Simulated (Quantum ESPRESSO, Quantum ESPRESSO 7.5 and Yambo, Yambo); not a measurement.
**Excitons of SnSe (puckered monolayer (GeS type)): kernels and approximations**

Wanted: excitons and ε₂ of SnSe (puckered monolayer (GeS type)), with cost.

Program: Quantum ESPRESSO 7.5 and Yambo 5.3.0. Level of theory: PBE and many-body steps on it, plane waves. Results are calculated unless marked as measured.

**1. The starting structure**

The cell holds 4 atoms: 2 Sn and 2 Se. Its edges and angles: a = 4.381 Å, b = 4.296 Å, c = 14.000 Å, α = 90.0°, β = 90.0°, γ = 90.0°. Vacuum lies along c.

The structure was relaxed with PBE. The runs that relaxed it are not among those shown.

**2. Empty states on the mesh, 4×6×1 mesh, 120 bands**

This step: Quantum ESPRESSO 7.5; DFT, PBE, plane waves, norm-conserving pseudopotentials.

The sums over transitions need many empty states on a uniform mesh; this step solves for them.

pw.in

```
&control
  calculation = 'nscf'
  prefix = 'x'
  outdir = 'o'
  pseudo_dir = 'pseudo'
/
&system
  ibrav = 0
  nat = 4
  ntyp = 2
  ecutwfc = 104.0
  nbnd = 120
  force_symmorphic = .true.
/
&electrons
  conv_thr = 1e-9
  electron_maxstep = 80
  diago_full_acc = .true.
  diago_thr_init = 5e-6
/
ATOMIC_SPECIES
  Sn 118.71 Sn.upf
  Se 78.971 Se.upf
CELL_PARAMETERS angstrom
  4.3808270410 0.0000000000 0.0000000000
  0.0000000000 4.2957136340 0.0000000000
  0.0000000000 0.0000000000 14.0000000000
ATOMIC_POSITIONS crystal
  Sn 0.0736419225 0.0000000000 0.5977186340
  Se 0.5263580775 0.5000000000 0.5967975311
  Sn 0.5736419225 0.5000000000 0.4022822360
  Se 0.0263580775 0.0000000000 0.4032033388
K_POINTS automatic
  4 6 1 0 0 0
```

Run with:

```sh
$ OMP_NUM_THREADS=1 mpirun -n 8 pw.x -nk 4 -in pw.in > pw.out
```

Output:

```text
Program PWSCF v.7.5 starts

     This program is part of the open-source Quantum ESPRESSO suite
     for quantum simulation of materials; please cite
         "P. Giannozzi et al., J. Phys.:Condens. Matter 21 395502 (2009);
         "P. Giannozzi et al., J. Phys.:Condens. Matter 29 465901 (2017);
         "P. Giannozzi et al., J. Chem. Phys. 152 154105 (2020);
     in publications or presentations arising from this work. More details at

     Atomic positions and unit cell read from directory:
     o/x.save/

     Message from routine setup:
[...]
-127.6146-127.6146 -83.4021 -83.4021 -83.4019 -83.4019 -83.3640 -83.3640
[...]
[... 3 further rows ...]
    22.5649  22.7989  22.9171  23.2629  23.3607  23.6160  23.8654  24.1361
    24.2127  24.8941  25.2336  25.3223  25.5037  25.8089  26.0016  26.2726

          k = 0.0000-0.5099 0.0000 ( 31910 PWs)   bands (ev):

     [... further k-points ...]

     highest occupied, lowest unoccupied level (ev):     1.4407    3.0032

     XML data file, pseudopotentials, collected wavefunctions

=------------------------------------------------------------------------------=
   JOB DONE.
=------------------------------------------------------------------------------=
```

Elapsed: 50 s, on 8 MPI ranks of AMD EPYC 7R43, shared host; peak memory 2 GiB; 6.2 min of CPU time.

Numbers from this step:

| Item | Value |
| --- | --- |
| gap | 1.562 eV |
| k of the valence top | -0.5, 0, 0 |
| k of the conduction bottom | 0, -0.5, 0 |
| least direct gap | 1.616 eV |
| k points computed | 12 |
| lowest point of the top converged band, above the valence top | 24.14 eV |

On this mesh the gap is 1.562 eV.

The density comes from a self-consistent run that is not shown.

**3. Conversion and set-up**

This step: Yambo 5.3.0; conversion and set-up on PBE, plane waves, norm-conserving pseudopotentials.

The states are converted to the many-body program's format and the q mesh is built.

Run with:

```sh
$ (cd o/x.save; p2y > p2y.log; mv SAVE ../..); yambo > setup.log
```

Output:

```text
 Yambo, version 5.3.0

 [02] CORE Variables Setup
 =========================

  [02.01] Unit cells
  ==================

  Cell kind             :  Unknown
  Atoms in the cell     :  Sn  Se
  number of Sn atoms    :  2
  number of Se atoms    :  2

  List of atomic masses
  Mass of Sn    :  118.7100
  Mass of Se    :  78.97100

  List of atomic coordinates    : [cc]
  Sn1       :   0.60965   0.00000  15.81334  order 1
  Sn2       :   4.74893   4.05886  10.64285  order 3
  Se1       :   4.35749   4.05886  15.78897  order 2
  Se2       :   0.21821   0.00000  10.66721  order 4

[...]
K/Q-points units:
 rlu = crystal or reduced units; cc = cartesian coordinates; iku = interal k-units

 Q [ 1]         [rlu]:  0.000000  0.000000  0.000000
 Q [ 2]         [rlu]:  0.000000  0.166667  0.000000
 Q [ 3]         [rlu]:  0.000000  0.333333  0.000000
[...]
Q [ 8]         [rlu]:  0.250000 -0.500000  0.000000
 Q [ 9]         [rlu]: -0.500000  0.000000  0.000000
 Q [10]         [rlu]: -0.500000  0.166667  0.000000
 Q [11]         [rlu]: -0.500000  0.333333  0.000000
 Q [12]         [rlu]: -0.500000 -0.500000  0.000000

  [03.01] X indexes
  =================

   [03.01.01] Sigma indexes
   ========================

 [06] Game Over & Game summary
```

**4. Screening and self-energy, 4×6×1 mesh, 120 bands, screening to 88.4 eV**

Now the one-shot GW correction: screening in the RPA, then the self-energy of the levels asked for.

This step: G0W0 on PBE, plane waves, norm-conserving pseudopotentials.

gw1.in

```
HF_and_locXC
gw0
dyson
ppa
em1d
rim_cut
rim_w
RandQpts= 3000000
RandGvec= 100 RL
CUTGeo= "slab z"
RandGvecW= 9 RL
EXXRLvcs= 104 Ry
VXCRLvcs= 416 Ry
Chimod= "HARTREE"
% BndsRnXp
 1 | 120 |
%
NGsBlkXp= 6.5 Ry
% LongDrXp
 1 | 1 | 0 |
%
% GbndRnge
 1 | 120 |
%
DysSolver= "n"
ExtendOut
PPAPntXp= 27.21138 eV
% QPkrange
 9 | 9 | 45 | 48 |
 4 | 4 | 45 | 48 |
 1 | 1 | 45 | 48 |
%
```

Run with:

```sh
$ OMP_NUM_THREADS=2 mpirun -n 4 yambo -F gw1.in -J gw1 -C gw1 > gw1.log
```

Output:

```text
 Yambo, version 5.3.0

 [02] CORE Variables Setup
 =========================

  [... cell, symmetries and grids as in the set-up ...]

  [02.05] Energies & Occupations
  ==============================

  [X] === General ===
  [X] Electronic Temperature                        :  0.000000  0.000000 [eV K]
  [X] Bosonic    Temperature                        :  0.000000  0.000000 [eV K]
  [X] Finite Temperature mode                       : no
  [X] El. density                                   :  0.34920E+24 [cm-3]
[...]
QP @ state[ 2 ] b range                          :   45   48
  QP @ state[ 3 ] K range                          :   9   9
  QP @ state[ 3 ] b range                          :   45   48
  GF energies kind                                 : Perdew, Burke & Ernzerhof(X)+Perdew, Burke & Ernzerhof(C)
  GF WF`s kind                                     : Perdew, Burke & Ernzerhof(X)+Perdew, Burke & Ernzerhof(C)
  Xs energies kind                                 : Perdew, Burke & Ernzerhof(X)+Perdew, Burke & Ernzerhof(C)
  Xs WF`s kind                                     : Perdew, Burke & Ernzerhof(X)+Perdew, Burke & Ernzerhof(C)

 [14] Game Over & Game summary
```

Numbers from this step:

* G0W0 gap on the points computed: 2.252 eV
* starting gap on the mesh: 1.562 eV
* k of the valence top: -0.5, 0, 0
* k of the conduction bottom: 0, -0.5, 0
* least direct G0W0 gap on the computed points: 2.327 eV

The gap on the mesh goes from 1.56 eV to 2.25 eV, a correction of +0.69 eV.

The gap opens by 0.689 eV; the next steps shift the empty bands rigidly by 0.710 eV, the correction at the start's least direct gap.

**5. Empty states on the mesh, 4×6×1 mesh, 77 bands**

This step: Quantum ESPRESSO 7.5; DFT, PBE, plane waves, norm-conserving pseudopotentials.

Edit pw.in of step 2 so:

```diff
@@ -11,3 +11,3 @@
   ecutwfc = 104.0
-  nbnd = 120
+  nbnd = 77
   force_symmorphic = .true.
```

Run with:

```sh
$ OMP_NUM_THREADS=1 mpirun -n 8 pw.x -nk 4 -in pw.in > pw.out
```

Output:

```text
[banner, memory and clock lines left out]
Program PWSCF v.7.5 starts

     Atomic positions and unit cell read from directory:
     o/x.save/

     Message from routine setup:
     using ibrav=0 with symmetry is DISCOURAGED, use correct ibrav instead

     bravais-lattice index     =            0
     lattice parameter (alat)  =       8.2786  a.u.
     unit-cell volume          =    1777.9358 (a.u.)^3
     number of atoms/cell      =            4
     number of atomic types    =            2
     number of electrons       =        92.00
[...]
k = 0.0000 0.3399 0.0000 ( 31858 PWs)   bands (ev):

  -205.8744-205.8744-145.3580-145.3580-145.3563-145.3563-145.3405-145.3404
  -127.6146-127.6146 -83.4021 -83.4021 -83.4019 -83.4019 -83.3640 -83.3640
[...]
8.5142   9.3547   9.4354   9.8735  10.2723  11.4537  11.5664  12.1313
    12.2391  12.5797  12.6614  13.5831  13.8376  13.9779  14.2862  14.6219
    14.7456  14.9284  15.0340  15.3611  15.7099

          k = 0.0000-0.5099 0.0000 ( 31910 PWs)   bands (ev):

     [... further k-points ...]

     highest occupied, lowest unoccupied level (ev):     1.4407    3.0032

     XML data file, pseudopotentials, collected wavefunctions
```

Run time: 21 s. Hardware: 8 MPI ranks; peak memory 1.6 GiB.

This step gave:

- gap: 1.562 eV
- k of the valence top: -0.5, 0, 0
- k of the conduction bottom: 0, -0.5, 0
- least direct gap: 1.616 eV
- k points computed: 12
- lowest point of the top converged band, above the valence top: 13.82 eV

On this mesh the gap is 1.562 eV.

**6. Conversion and set-up**

This step: Yambo 5.3.0; conversion and set-up on PBE, plane waves, norm-conserving pseudopotentials.

Run with:

```sh
$ (cd o/x.save; p2y > p2y.log; mv SAVE ../..); yambo > setup.log
```

Output:

```text
 Yambo, version 5.3.0

 [02] CORE Variables Setup
 =========================

  [02.01] Unit cells
  ==================

  Cell kind             :  Unknown
  Atoms in the cell     :  Sn  Se
  number of Sn atoms    :  2
  number of Se atoms    :  2

  List of atomic masses
  Mass of Sn    :  118.7100
  Mass of Se    :  78.97100

  List of atomic coordinates    : [cc]
  Sn1       :   0.60965   0.00000  15.81334  order 1
  Sn2       :   4.74893   4.05886  10.64285  order 3
  Se1       :   4.35749   4.05886  15.78897  order 2
  Se2       :   0.21821   0.00000  10.66721  order 4

[...]
K/Q-points units:
 rlu = crystal or reduced units; cc = cartesian coordinates; iku = interal k-units

 Q [ 1]         [rlu]:  0.000000  0.000000  0.000000
 Q [ 2]         [rlu]:  0.000000  0.166667  0.000000
 Q [ 3]         [rlu]:  0.000000  0.333333  0.000000
[...]
Q [ 8]         [rlu]:  0.250000 -0.500000  0.000000
 Q [ 9]         [rlu]: -0.500000  0.000000  0.000000
 Q [10]         [rlu]: -0.500000  0.166667  0.000000
 Q [11]         [rlu]: -0.500000  0.333333  0.000000
 Q [12]         [rlu]: -0.500000 -0.500000  0.000000

  [03.01] X indexes
  =================

   [03.01.01] Sigma indexes
   ========================

 [06] Game Over & Game summary
```

(Part 1 of 4 ends here.)

[Paths, hosts, dates, memory and timing lines, banners, echoed tables and standing remarks are left out of the program output.]

[Logs are printed without paths, hosts, clocks, repeated set-up lines and the standing remarks that a program may print on its own settings, such as how far it seeks lower states.]

[Runs of the session that timed out or met a known fault of the program may be left out.]

[Hosts, paths, dates, database ids (printed as entryN), source tags and the programs' standing remarks are cut or masked in the printed files.]
